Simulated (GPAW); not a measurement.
Entries from a set of simulations; values are calculated unless marked as measured.

```json
{"subject": "C/Ag(110): work function by functional and basis", "lattice_ang": [[4.09, 0.0, 0.0], [0.0, 2.8921, 0.0], [0.0, 0.0, 22.2841]], "atoms": [["Ag", 0.0, 0.0, 0.359], ["Ag", 0.5, 0.5, 0.4239], ["Ag", 0.0, 0.0, 0.4913], ["Ag", 0.5, 0.5, 0.5574], ["Ag", 1.0, 0.0, 0.6488], ["C", 0.5, 0.5, 0.6516]], "method": "GPAW, PAW setups; slab in vacuum (and 2 further levels or steps)", "program": "GPAW 26.7.0", "settings_of_one_run": "mode pw, cutoff 500 eV, PBE, k mesh (8, 11), fermi-dirac smearing, smearing width 0.1 eV, nbands 160, dipole on, probe 5.8 Å", "cost": "10 runs, 2.8 h in all on 1 thread of Arm Neoverse V2, shared host (the runs of this entry)", "notes": "The in-plane lattice was kept as typed, which isn’t the functional’s own and leaves some strain; spin-orbit coupling and temperature are left out.", "results": {"work_function_upper_and_lower_face": "5.321 and 4.269 eV", "dipole_along_the_normal": "-0.0687 e Å"}}
```

[Logs are printed without paths, hosts, clocks, repeated set-up lines and the standing remarks that a program may print on its own settings, such as how far it seeks lower states.]

[Hosts, paths, dates, database ids (printed as entryN), source tags and the programs' standing remarks are cut or masked in the printed files.]
